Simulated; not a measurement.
# From LDA to G0W0: Si7H4C7 (hydrogen-terminated (110) film, 7 layers), part 2 of 2

How far does one-shot GW move the LDA gap of Si7H4C7 (hydrogen-terminated (110) film, 7 layers)?

LDA, then G0W0 on it, plane waves, PAW. Known limits of the many-body steps: finite bands, screening cutoff and k mesh; no spin-orbit coupling in G0W0.

So far. Step 2 (Bands along the symmetry lines): Over mesh and path the gap is 1.767 eV, from k = Γ to k = (0.500, 0.000, 0.000). The least direct gap found is 1.880 eV, at k = Γ. The program's warnings for this run: xc potential rough in thin density.

### Step 3. G0W0 on the 6×4×1 mesh

G0W0 replaces the xc potential by a self-energy built once from the orbitals of the start. Levels are corrected in the window of bands that the input names, at points of the mesh.

This step: G0W0 on LDA, plane waves, PAW; PAW set soft_1.

input.yaml reads:

```yaml
crystal:
  lattice:
    - [3.082985566, 0.0, 0.0]
    - [0.0, 4.36, 0.0]
    - [0.0, 0.0, 46.4]
  atoms:
    - { symbol: Si, position: [1.0, 0.0035293473, 0.4016300998] }
    - { symbol: C, position: [1.0, 0.7496128817, 0.4341628945] }
    - { symbol: Si, position: [0.5, 0.5020088762, 0.4342194752] }
    - { symbol: C, position: [0.5, 0.2437109954, 0.4020203455] }
    - { symbol: Si, position: [0.0, 0.0013124011, 0.4670860702] }
    - { symbol: C, position: [1.0, 0.7500133688, 0.5] }
    - { symbol: Si, position: [0.5, 0.50094955, 0.5] }
    - { symbol: C, position: [0.5, 0.2501481769, 0.4670861775] }
    - { symbol: Si, position: [1.0, 0.0013124011, 0.5329139298] }
    - { symbol: C, position: [1.0, 0.7496128817, 0.5658371055] }
    - { symbol: Si, position: [0.5, 0.5020088762, 0.5657805248] }
    - { symbol: C, position: [0.5, 0.2501481769, 0.5329138225] }
    - { symbol: Si, position: [1.0, 0.0035293473, 0.5983699002] }
    - { symbol: C, position: [0.5, 0.2437109954, 0.5979796545] }
    - { symbol: H, position: [1.0, 0.8082148057, 0.3748208062] }
    - { symbol: H, position: [0.5, 0.3880131414, 0.3823606718] }
    - { symbol: H, position: [1.0, 0.8082148057, 0.6251791938] }
    - { symbol: H, position: [0.5, 0.3880131414, 0.6176393282] }
  periodic: [true, true, false]
kpoints:
  mp_grid: { grid: [6, 4, 1] }
hamiltonian:
  xc: lda
  pseudopotentials: { kind: paw, paw: { folder: soft_1 }, xc_functional: pbe }
scf:
  occupations: { method: fixed }
  convergence: { dr2_threshold: 1.0e-10 }
gw:
  n_empty_bands: 919
  ecut_chi: 75.0
  qp_bands: [v4, c4]
  qp_kpoints: band_edges
  screening: { model: contour_deformation }
```

Command:

```bash
$ dft run input.yaml --threads 3 --pin off --max-ram 92160MiB --backend cuda --events-out ev --progress --plain --runs-dir out --devices 1 --max-vram 13GiB
```

Numbers of over 12 decimals in the logs are rounded to 6 here.

The log of the run:

```text
GPUs: using 1 of 1 available (devices: 1).
[...]
GPU FFT provider: cuFFT
GPU libraries: cuBLAS 13.8.2, cuFFT 12.4.0, cuSOLVER 12.3.4
Crystal: 18 atoms, lattice volume = 623.700 Å³
Basis set: ecut = 420 eV, 12151 PW (Γ)
Bands: 48, of which v1, the nominal top of the filled ones, is band 30 counted from 1 (29 counted from 0)
Symmetry: 4 space group operations
[...]
k-points: 12 of 24 (time reversal used)
[...]
GPU buffer pool allocated for 230400 grid points (all kernels)
[...]
SCF iter   1: F=—  HF=-6042.608034 eV  |F-HF|=—  |Δ(HF+E_count)|=         —  Δρ=7.66e-2  dr2=4.59e1  ethr=3.10e-3  ⟨swp⟩=8.2  Hψ=3259  notcnv=0  defer=189
[...]
SCF iter  13: F=-6027.606244 eV  HF=-6027.606244 eV  |F-HF|=6.10e-10  |Δ(HF+E_count)|=  2.40e-10  Δρ=6.57e-8  dr2=3.91e-11  ethr=1.00e-12  ⟨swp⟩=49.8  Hψ=7247  notcnv=0
SCF 1 converged in 13 iterations: F = -6027.606244 eV  dr2 = 3.91e-11
[...]
NSCF: frozen V_eff on 12 k-points
the band table was solved once the SCF had ended and its energy, with any forces and stress, was formed, with the checks that follow a solve (3445 applications of the Hamiltonian). They found nothing against the state; the energy, forces and stress were not computed again (output.eigenvalues in the input reference)
[...]
G₀W₀ screening: q 1/12
[... further progress lines ...]
SCF converged after 13 iterations
Free energy (F): -6027.606244 eV
[...]
Internal energy: -6027.606244 eV  (E = F + TS)
E sigma→0 (E₀):  -6027.606244 eV
Fermi energy:    -5.304103 eV
[...]
--- Band table (eV; the first three rows and the last of 12) ---
  k-point 0: bands = [... 26 lower, -5.6227, -5.5927, -5.4483, -5.3041, -3.4242, -2.3827, -1.4432 (-1.4432°), -0.9924 (-0.9924°), ... 14 higher]
  k-point 1: bands = [... 26 lower, -5.9442, -5.9071, -5.8970, -5.8180, -2.7584, -1.7989, -0.9882 (-0.9882°), -0.6311 (-0.6311°), ... 14 higher]
  k-point 2: bands = [... 26 lower, -6.4877, -6.4662, -6.3448, -6.3171, -1.1035, -0.8625, -0.6431, -0.2319, ... 14 higher]
  k-point 11: bands = [... 26 lower, -6.8370, -6.6202, -6.6066, -6.5707, -0.3778, -0.3371, -0.2008, 0.1247, ... 14 higher]
  ° read free of the cell's end (the report's vacuum.weakly_bound_levels)
[...]
--- G₀W₀: contour deformation, 6 samples at zero and on the imaginary axis and 1 off it, 24 q-points, 919 empty bands' worth ---
  eigenvalues of the whole cell's RPA ε∞ on this k-mesh (on a slab, of 1 + 4πα/V) = 1.2244, 2.3172, 2.4342; static W/v taken at q = 0 is 0.552043
  gw.qp_kpoints: band_edges: 5 of 12 stored k-points solved, in 1 pass; an edge of the gap read off the rows below is read off those points alone
    valence top: of the k-points left out ik 1 came nearest to being solved in a further pass, in band 30 (counted from 1, as in the quasiparticle table): it holds the edge there only if its correction is more favourable than any solved in that band by at least 0.514 eV; those differ by 0.298 eV
    conduction bottom: of the k-points left out ik 1 came nearest to being solved in a further pass, in band 31 (counted from 1, as in the quasiparticle table): it holds the edge there only if its correction is more favourable than any solved in that band by at least 0.771 eV; those differ by 0.166 eV
    ik  band        ε_KS         Σx   Σc(E_QP)       V_xc       Z   E_QP_lin       E_QP  E_QP is
     0    27     -5.6227   -18.0628     2.1338   -15.5660  0.7917    -5.9868    -5.9857  root
     0    28     -5.5927   -17.9932     2.1797   -15.3351  0.7921    -6.0730    -6.0710  root
     0    29     -5.4483   -18.5322     2.1484   -16.0426  0.7908    -5.7905    -5.7895  root
     0    30     -5.3041   -18.3856     2.1157   -15.9770  0.7920    -5.5978    -5.5971  root
     0    31     -3.4242    -7.0086    -3.6684   -11.4977  0.8184    -2.5985    -2.6034  root
     0    32     -2.3827    -6.8386    -3.8128   -11.5928  0.8166    -1.4338    -1.4412  root
     0    33     -1.4432    -5.1318    -3.4331    -9.4269  0.8351    -0.5746    -0.5812  root
     0    34     -0.9924    -2.9210    -2.4978    -6.0598  0.8662    -0.3479    -0.3514  root
     3    27     -6.5979   -18.2922     2.3998   -15.3665  0.7854    -7.1265    -7.1238  root
     3    28     -6.5243   -18.1739     2.4009   -15.2298  0.7868    -7.0703    -7.0675  root
     3    29     -6.1454   -18.0864     2.2684   -15.3580  0.7889    -6.6073    -6.6054  root
     3    30     -5.6546   -18.1343     2.2068   -15.4580  0.7914    -6.1260    -6.1240  root
     3    31     -2.2574    -6.5785    -3.6877   -11.1424  0.8196    -1.3748    -1.3812  root
     3    32     -1.2286    -5.1457    -3.3510    -9.3887  0.8305    -0.3291    -0.3366  root
     3    33     -0.6397    -5.8294    -3.6286   -10.3962  0.8245     0.3073     0.2985  root
     3    34     -0.4853    -7.1733    -4.1873   -12.4080  0.8086     0.5730     0.5621  root
     4    27     -6.7725   -18.0429     2.4305   -14.9844  0.7848    -7.4044    -7.4004  root
     4    28     -6.5108   -18.1018     2.3922   -15.1168  0.7871    -7.1071    -7.1036  root
     4    29     -5.9040   -18.2181     2.2283   -15.5613  0.7899    -6.3341    -6.3325  root
     4    30     -5.6536   -18.3753     2.1922   -15.8127  0.7909    -6.0252    -6.0241  root
     4    31     -1.6874    -6.3799    -3.8172   -11.1061  0.8187    -0.7710    -0.7784  root
     4    32     -0.8103    -5.1830    -3.5054    -9.6063  0.8278     0.1161     0.1076  root
     4    33     -0.4231    -6.7555    -4.1049   -11.8816  0.8118     0.6082     0.5980  root
     4    34     -0.3618    -6.7501    -4.2248   -12.0200  0.8099     0.6944     0.6833  root
     5    27     -6.5264   -18.4545     2.3989   -15.6371  0.7866    -6.9466    -6.9449  root
     5    28     -6.4298   -18.3358     2.3655   -15.4682  0.7868    -6.9343    -6.9319  root
     5    29     -6.4006   -18.5007     2.3655   -15.7057  0.7869    -6.8317    -6.8300  root
     5    30     -6.3644   -18.3571     2.3472   -15.5037  0.7870    -6.8730    -6.8706  root
     5    31     -0.2623    -5.5117    -3.8336   -10.3324  0.8206     0.7354     0.7248  root
     5    32     -0.1090    -5.8489    -3.8970   -10.7381  0.8188     0.8936     0.8831  root
     5    33      0.0230    -4.4563    -3.4135    -8.8404  0.8293     1.0040     0.9936  root
     5    34      0.3074    -7.2274    -4.4904   -12.8340  0.8026     1.4373     1.4236  root
     9    27     -8.0592   -18.2306     2.7791   -14.8077  0.7752    -8.7085    -8.7031  root
     9    28     -7.7829   -17.3886     2.6260   -13.8043  0.7778    -8.7533    -8.7412  root
     9    29     -6.9064   -18.3617     2.5147   -15.3532  0.7847    -7.4027    -7.4003  root
     9    30     -6.7905   -17.9691     2.4230   -14.9551  0.7857    -7.3849    -7.3815  root
     9    31     -3.5367    -7.0852    -3.6648   -11.5776  0.8175    -2.7041    -2.7091  root
     9    32     -3.2430    -7.4778    -3.6497   -11.9481  0.8156    -2.4175    -2.4224  root
     9    33     -2.3815    -6.6603    -3.8031   -11.4194  0.8149    -1.4177    -1.4256  root
     9    34     -1.6637    -7.2984    -3.9299   -12.2042  0.8099    -0.6793    -0.6879  root
```

Wall time 82 s (1 × NVIDIA H100 80GB HBM3 (shared by 6 runs) with 3 threads of AMD EPYC 7R13 (Zen 3), shared host); peak memory 4.9 GiB; 2 min of CPU time.

Numbers from this step:

```yaml
bands_summed: 949
plane_waves_in_the_screening_matrix: 919
q_points_in_the_mesh: 24
g0w0_gap_over_the_corrected_points: 2.888 eV
k_of_the_valence_top: 0, 0, 0
k_of_the_conduction_bottom: -0.5, 0, 0
starting_gap_on_the_mesh: 1.767 eV
z_at_the_valence_top: 0.7920
z_at_the_conduction_bottom: 0.8175
least_direct_g0w0_gap_over_the_corrected_points: 2.994 eV
```

Over 5 of 12 irreducible mesh points the G0W0 gap is 2.888 eV, from k = Γ to k = (-0.500, 0.000, 0.000). The LDA gap of this run on the mesh is 1.767 eV. The two states that bound the G0W0 gap lie that far apart at the start, so the correction of the gap is 2.888 − 1.767 = +1.121 eV.

Labels follow the order of the start: v1 is the top filled band, c1 the lowest empty one; levels that stay degenerate share a row, the window can cut a multiplet, doubted levels are not marked in this list, bands outside the window were not corrected, and the list may be a part of the corrected levels. The levels before and after the correction (eV, zero at the valence-band top of each column):

```csv
,conduction bottom,valence top
Kohn-Sham,1.77,0.00
G0W0,2.89,0.00
```

```csv
,level,occupation,energy (eV)
Kohn-Sham,Γ v3,2,-0.289
Kohn-Sham,Γ v2,2,-0.144
Kohn-Sham,Γ v1,2,0.000
Kohn-Sham,Γ c1,0,1.880
Kohn-Sham,Γ c2,0,2.921
Kohn-Sham,Γ c3,0,3.861
Kohn-Sham,(-0.5 0 0) v3,2,-2.479
Kohn-Sham,(-0.5 0 0) v2,2,-1.602
Kohn-Sham,(-0.5 0 0) v1,2,-1.486
Kohn-Sham,(-0.5 0 0) c1,0,1.767
Kohn-Sham,(-0.5 0 0) c2,0,2.061
Kohn-Sham,(-0.5 0 0) c3,0,2.923
G0W0,Γ v3,2,-0.474
G0W0,Γ v2,2,-0.192
G0W0,Γ v1,2,0.000
G0W0,Γ c1,0,2.994
G0W0,Γ c2,0,4.156
G0W0,Γ c3,0,5.016
G0W0,(-0.5 0 0) v3,2,-3.144
G0W0,(-0.5 0 0) v2,2,-1.803
G0W0,(-0.5 0 0) v1,2,-1.784
G0W0,(-0.5 0 0) c1,0,2.888
G0W0,(-0.5 0 0) c2,0,3.175
G0W0,(-0.5 0 0) c3,0,4.172
```

The parts of the quasiparticle energy for the two states that bound the G0W0 gap, in eV on the run's own scale (QP = start + Σx + Σc − Vxc, with Σc at the quasiparticle energy):

```csv
edge,k,band,start,Σx,Σc,Vxc,Z,QP
valence top,Γ,30,−5.304,−18.386,2.116,−15.977,0.792,−5.597
conduction bottom,"(-0.500, 0.000, 0.000)",31,−3.537,−7.085,−3.665,−11.578,0.818,−2.709
```

### Step 4. The runs together

Each gap is the least one over the points named; times are wall times on shared hosts, not benchmarks. A G0W0 time includes the run's own self-consistent start. Rows marked * are further runs, not shown as steps, whose inputs differ from the G0W0 step on the same start in the columns given; solver thresholds can differ too. Symmetry makes (0.500, 0.000, 0.000) and (-0.500, 0.000, 0.000) one point.

```csv
level,mesh,"files, cutoff","bands summed, screening",points,gap (eV),valence top,conduction bottom,least direct gap (eV),time
LDA,6×4×1,"soft_1 PAW, 420 eV",-,mesh and path,1.767,Γ,"(0.500, 0.000, 0.000)",1.880,18 s
G0W0@LDA*,6×4×1,"soft_1 PAW, 420 eV","401, 41 eV",5 of 12 irreducible mesh points,2.653,Γ,"(-0.500, 0.000, 0.000)",2.765,40 s
G0W0@LDA,6×4×1,"soft_1 PAW, 420 eV","949, 75 eV",5 of 12 irreducible mesh points,2.888,Γ,"(-0.500, 0.000, 0.000)",2.994,82 s
```

### Step 5. What came out

```json
{
  "LDA gap over mesh and path": "1.767 eV, from k = Γ to k = (0.500, 0.000, 0.000)",
  "G0W0@LDA gap over 5 of 12 irreducible mesh points": "2.888 eV, from k = Γ to k = (-0.500, 0.000, 0.000)",
  "GW settings": "6×4×1 mesh, 919 empty bands, screening to 75 eV, PAW set soft_1 files",
  "known limits": "finite bands, screening cutoff and k mesh; no spin-orbit coupling in G0W0"
}
```

**Reading.** Over 5 of 12 irreducible mesh points the G0W0 gap is 2.888 eV, from k = Γ to k = (-0.500, 0.000, 0.000). The LDA gap of this run on the mesh is 1.767 eV. The two states that bound the G0W0 gap lie that far apart at the start, so the correction of the gap is 2.888 − 1.767 = +1.121 eV. The valence state moves by −5.597 − (−5.304) = −0.293 eV and the conduction state by −2.709 − (−3.537) = +0.828 eV, on the run's own scale; with 401 bands the edge states move by +0.141 and +1.026 eV, so the split between the edges depends on the bands and cutoff. Both edges that LDA shows over mesh and path lie at k points where levels were corrected. Levels at other points were not corrected, so a lower G0W0 gap elsewhere in the zone is not ruled out. From 401 bands and 41 eV to 949 bands and 75 eV the gap moves by 2.888 − 2.653 = +0.235 eV; bands and screening cutoff rise together, so their parts are not told apart. Two runs can't test a law of convergence, so the limit is not known. The G0W0 runs are scalar-relativistic. No pair of G0W0 runs that differ in the mesh alone is shown (6×4×1 is a supercell whose nearest images lie 17 Å apart), so the error from the mesh is not known here. G0W0 is shown with one set of atomic data (soft_1 PAW), so the error from the files is not known here.

[Paths, hosts, dates, memory and timing lines, banners, echoed tables and standing remarks are left out of the program output.]

[Logs are printed without paths, hosts, clocks, repeated set-up lines and the standing remarks that a program may print on its own settings, such as how far it seeks lower states.]

[Runs of the session that timed out or met a known fault of the program may be left out.]

[Cells called generated may have been cut or substituted from an entry of the Crystallography Open Database or the Materials Project.]

[Hosts, paths, dates, database ids (printed as entryN), source tags and the programs' standing remarks are cut or masked in the printed files.]
